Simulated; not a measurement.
# One crystal, many levels of theory: HfSeS (2H monolayer (Janus))

Which level of theory is worth its cost for the gap of HfSeS (2H monolayer (Janus))?

Method: density functionals, hybrids and G0W0, plane waves, PAW.

Report form: the programs' logs are mostly left out.

In doubt: masses and optical values from hybrid runs of this build are listed as unsure (step 7), which bears on the screening that GW takes from such a start.

### Step 1. Set-up

The cell holds 3 atoms: 1 Hf, 1 S and 1 Se. Its edges and angles: a = 3.612 Å, b = 3.612 Å, c = 29.700 Å, α = 90.0°, β = 90.0°, γ = 120.0°. Vacuum lies along c.

The structure was relaxed with PBE. The runs that relaxed it are not among those shown. Spin-orbit coupling is left out unless a step names it. The default PAW set here is soft_2. Its files were made with PBE. The Coulomb interaction is cut off across the vacuum.

### Step 2. PBE on the 6×6×1 mesh

Levels along a band path, at the cheap level, show where the edges lie and whether the meshes to come will hold them.

This step: DFT, PBE, plane waves, PAW.

Input file input.yaml:

```yaml
crystal:
  lattice:
    - [3.6118095784, 0.0, 0.0]
    - [-1.8059047892, 3.1279188485, 0.0]
    - [0.0, 0.0, 29.7]
  atoms:
    - { symbol: Hf, position: [0.3333333333, 0.6666666667, 0.5039189621] }
    - { symbol: S, position: [0.6666666667, 0.3333333333, 0.5545646135] }
    - { symbol: Se, position: [0.6666666667, 0.3333333333, 0.4454353865] }
  periodic: [true, true, false]
kpoints:
  mp_grid: { grid: [6, 6, 1] }
  band_path:
    path:
      - [0, 0, 0]
      - [0.5, 0, 0]
      - [0.3333333333333, 0.3333333333333, 0]
      - [0, 0, 0]
    npoints: 10
hamiltonian:
  xc: pbe
scf:
  occupations: { method: fermi_dirac, width: 0.02 }
  n_extra_bands: 5
output:
  eigenvalues: true
  write_density: true
  write_potential: true
  elf: true
  volumetric_format: npy
```

The run is started by

```bash
> dft run input.yaml --threads 8 --pin off --max-ram 13824MiB --backend cpu --events-out ev --progress --plain --runs-dir out
```

Wall time 2.9 s (8 threads of Arm Neoverse V1, shared host); peak memory 0.82 GiB; 21 s of CPU time.

Numbers from this step:

| Quantity | Value |
| --- | --- |
| filled bands | 24 |
| gap | 0.9805 eV |
| valence top at | k = (0.100, 0.100, 0.000) |
| conduction bottom at | k = (0.400, 0.000, 0.000) |
| least direct gap | 1.292 eV |
| cell height | 29.70 Å |
| thickness between outer atoms | 3.241 Å |
| ionisation potential (top face) | 6.545 eV |
| electron affinity (top face) | 5.564 eV |

The gap is indirect, with the least direct gap 0.31 eV higher.

### Step 3. PBE+SOC on the 9×9×1 mesh

The many-body steps leave out spin-orbit coupling, so its effect is taken from a two-component run, with twice the bands.

This step: DFT, PBE with spin-orbit coupling, plane waves, PAW.

input.yaml, the sections that differ from step 2:

```yaml
kpoints:
  mp_grid: { grid: [9, 9, 1] }
  band_path:
    path:
      - [0, 0, 0]
      - [0.5, 0, 0]
      - [0.3333333333333, 0.3333333333333, 0]
      - [0, 0, 0]
    npoints: 10
scf:
  occupations: { method: fermi_dirac, width: 0.02 }
  n_extra_bands: 10
magnetization:
  noncollinear: true
  spin_orbit: true
output:
  eigenvalues: true
# crystal, hamiltonian: as in step 2
```

Elapsed: 23 s, on 8 threads; peak memory 2.8 GiB.

Numbers from this step:

| Quantity | Value |
| --- | --- |
| filled bands | 48 |
| gap | 0.9090 eV |
| valence top at | Γ |
| conduction bottom at | k = (0.400, 0.000, 0.000) |
| least direct gap | 1.203 eV |
| cell height | 29.70 Å |
| thickness between outer atoms | 3.241 Å |
| ionisation potential (top face) | 6.469 eV |
| electron affinity (top face) | 5.560 eV |

The gap stands −0.07 eV against PBE.

### Step 4. HSE06 on the 6×6×1 mesh

HSE06 mixes in a quarter of exact exchange at short range. Exchange couples all pairs of k points, which makes a full band path dear, so levels are read on the mesh and at chosen points.

This step: DFT, HSE06, plane waves, PAW.

input.yaml, the sections that differ from step 3:

```yaml
kpoints:
  mp_grid: { grid: [6, 6, 1] }
  band_path:
    path:
      - [0.0, 0.0, 0.0]
      - [0.5, 0.0, 0.0]
      - [0.3333333333, 0.3333333333, 0.0]
      - [0.1, 0.1, 0.0]
      - [0.4, 0.0, 0.0]
    npoints: 1
hamiltonian:
  xc: hse06
scf:
  occupations: { method: fixed }
  n_extra_bands: 5
  convergence: { dr2_threshold: 1.0e-10 }
# crystal, output: as in step 3
# magnetization: removed
```

Elapsed: 57 s, on 8 threads; peak memory 5 GiB.

This step gave:

```yaml
gap: 1.703 eV
valence_top_at: Γ
conduction_bottom_at: M
least_direct_gap: 2.120 eV
ionisation_potential_top_face: 7.157 eV
electron_affinity_top_face: 5.455 eV
```

The gap stands +0.72 eV against PBE.

### Step 5. PBE0 on the 6×6×1 mesh

PBE0 differs from HSE06 by long-range exchange, so the pair shows what that tail is worth.

This step: DFT, PBE0, plane waves, PAW.

input.yaml: that of step 4 with these lines changed.

```diff
@@ -21,3 +21,3 @@
 hamiltonian:
-  xc: hse06
+  xc: pbe0
 scf:
@@ -25,4 +25,7 @@
   n_extra_bands: 5
-  convergence: { dr2_threshold: 1.0e-10 }
 output:
   eigenvalues: true
+  write_density: true
+  write_potential: true
+  elf: true
+  volumetric_format: npy
```

The job ended after 56 s (8 threads; peak memory 5 GiB).

Numbers from this step:

```yaml
gap: 2.391 eV
valence_top_at: Γ
conduction_bottom_at: M
least_direct_gap: 2.814 eV
ionisation_potential_top_face: 7.517 eV
electron_affinity_top_face: 5.126 eV
```

The gap stands +1.41 eV against PBE.

### Step 6. G0W0@PBE, 6×6×1 mesh, 446 empty bands, screening to 70 eV

Now the one-shot GW correction: screening in the RPA, then the self-energy of the levels asked for.

This step: G0W0 on PBE, plane waves, PAW.

Input file input.yaml:

```yaml
crystal:
  lattice:
    - [3.6118095784, 0.0, 0.0]
    - [-1.8059047892, 3.1279188485, 0.0]
    - [0.0, 0.0, 29.7]
  atoms:
    - { symbol: Hf, position: [0.3333333333, 0.6666666667, 0.5039189621] }
    - { symbol: S, position: [0.6666666667, 0.3333333333, 0.5545646135] }
    - { symbol: Se, position: [0.6666666667, 0.3333333333, 0.4454353865] }
  periodic: [true, true, false]
kpoints:
  mp_grid: { grid: [6, 6, 1] }
hamiltonian:
  xc: pbe
scf:
  occupations: { method: fixed }
  convergence: { dr2_threshold: 1.0e-10 }
gw:
  n_empty_bands: 446
  ecut_chi: 70.0
  qp_bands: [v2, c2]
  qp_kpoints: band_edges
  screening: { model: contour_deformation }
```

Wall time 2.7 min (8 threads); peak memory 7.3 GiB; 21 min of CPU time.

Numbers from this step:

```yaml
bands_summed: 470
plane_waves_in_the_screening_matrix: 479
g0w0_gap_on_the_mesh: 1.895 eV
k_of_the_valence_top: 0, 0, 0
k_of_the_conduction_bottom: 0, -0.5, 0
starting_gap_on_the_mesh: 1.015 eV
least_direct_g0w0_gap_on_the_computed_points: 2.318 eV
```

The gap on the mesh goes from 1.02 eV to 1.90 eV, a correction of +0.88 eV. Between the two edge states, bare exchange in place of the xc potential would open the gap by 5.90 eV, and correlation takes back 5.02 eV. The start differs from the 0.98 eV found before because this mesh misses an edge.

### Step 7. G0W0@HSE06, 6×6×1 mesh, 207 empty bands, screening to 42 eV

One-shot GW remembers its start. Another functional's orbitals and levels show by how much. Bands and cutoff are not those of the step before, so part of the change comes from them.

This step: G0W0 on HSE06, plane waves, PAW.

input.yaml: that of step 6 with these lines changed.

```diff
@@ -13,9 +13,8 @@
 hamiltonian:
-  xc: pbe
+  xc: hse06
 scf:
   occupations: { method: fixed }
-  convergence: { dr2_threshold: 1.0e-10 }
 gw:
-  n_empty_bands: 446
-  ecut_chi: 70.0
+  n_empty_bands: 207
+  ecut_chi: 42.0
   qp_bands: [v2, c2]
```

Wall time 2.6 min (8 threads); peak memory 5 GiB.

Numbers from this step:

```yaml
bands_summed: 231
plane_waves_in_the_screening_matrix: 181
g0w0_gap_on_the_mesh: 2.291 eV
k_of_the_valence_top: 0, 0, 0
k_of_the_conduction_bottom: 0, -0.5, 0
starting_gap_on_the_mesh: 1.703 eV
least_direct_g0w0_gap_on_the_computed_points: 2.759 eV
```

Against the run with 6×6×1 mesh, 446 empty bands, screening to 70 eV on PBE, the gap moves by +0.40 eV, while the start moved by +0.69 eV.

### Step 8. Gap and cost by level

Times are wall times on 8 threads of Arm Neoverse V1, shared host, good to a factor of about two. G0W0 rows are gaps on the mesh, lowered by the amount that the mesh misses the start's edges, a rough step that assumes the same correction there, and left as they are where G0W0 moved an edge. Each GW time includes its own self-consistent start, and the row with a band path holds that path's cost.

| level | mesh | empty bands, cutoff | gap (eV) | least direct gap (eV) | time |
| --- | --- | --- | --- | --- | --- |
| PBE | 6×6×1 | - | 0.98 | 1.29 | 2.9 s |
| PBE+SOC | 9×9×1 | - | 0.91 | 1.20 | 23 s |
| HSE06 | 6×6×1 | - | 1.70 | 2.12 | 57 s |
| PBE0 | 6×6×1 | - | 2.39 | 2.81 | 56 s |
| G0W0@PBE | 6×6×1 | 446, 70 eV | 1.86 | - | 2.7 min |
| G0W0@HSE06 | 6×6×1 | 207, 42 eV | 2.29 | - | 2.6 min |

### Step 9. Outcome

- PBE: 0.98 eV
- PBE+SOC: 0.91 eV
- HSE06: 1.70 eV
- PBE0: 2.39 eV
- G0W0@PBE: 1.86 eV (470 bands)
- G0W0@HSE06: 2.29 eV (231 bands)
- how G0W0 is read: gap on the mesh, lowered by the amount that the mesh misses the start's edges, a rough step that assumes the same correction there
- known limits: not at the basis limit; coarse mesh for a sheet; no spin-orbit coupling

**Reading.** The lowest rung within 0.25 eV of G0W0@PBE is HSE06 (1.70 eV), though that yardstick moves with the start of G0W0. Of the functionals, HSE06 lies nearest G0W0@PBE (−0.16 eV), at 0.35 times its time. The G0W0 values span 0.43 eV over their starting points, which themselves span 0.72 eV; the highest and lowest are at different counts of bands, so the spread is not like for like. PBE0 lies 0.69 eV above HSE06, from the long-range exchange that HSE06 screens away. Spin-orbit coupling changes the PBE gap by −0.07 eV; only rows marked SOC hold it. The G0W0 rows differ in bands and cutoff, so their differences hold a basis part of either sign. Bands and cutoff are finite, so the gap is not at the basis limit. The miss can reach some tenths of an eV and take either sign; the mesh is an error of its own. The mesh in the plane is coarse for a sheet; gap and any exciton binding can still move on denser ones.

[Paths, hosts, dates, memory and timing lines, banners, echoed tables and standing remarks are left out of the program output.]

[Logs are printed without paths, hosts, clocks, repeated set-up lines and the standing remarks that a program may print on its own settings, such as how far it seeks lower states.]

[Runs of the session that timed out or met a known fault of the program may be left out.]

[Cells called generated may have been cut or substituted from an entry of the Crystallography Open Database or the Materials Project.]

[Hosts, paths, dates, database ids (printed as entryN), source tags and the programs' standing remarks are cut or masked in the printed files.]
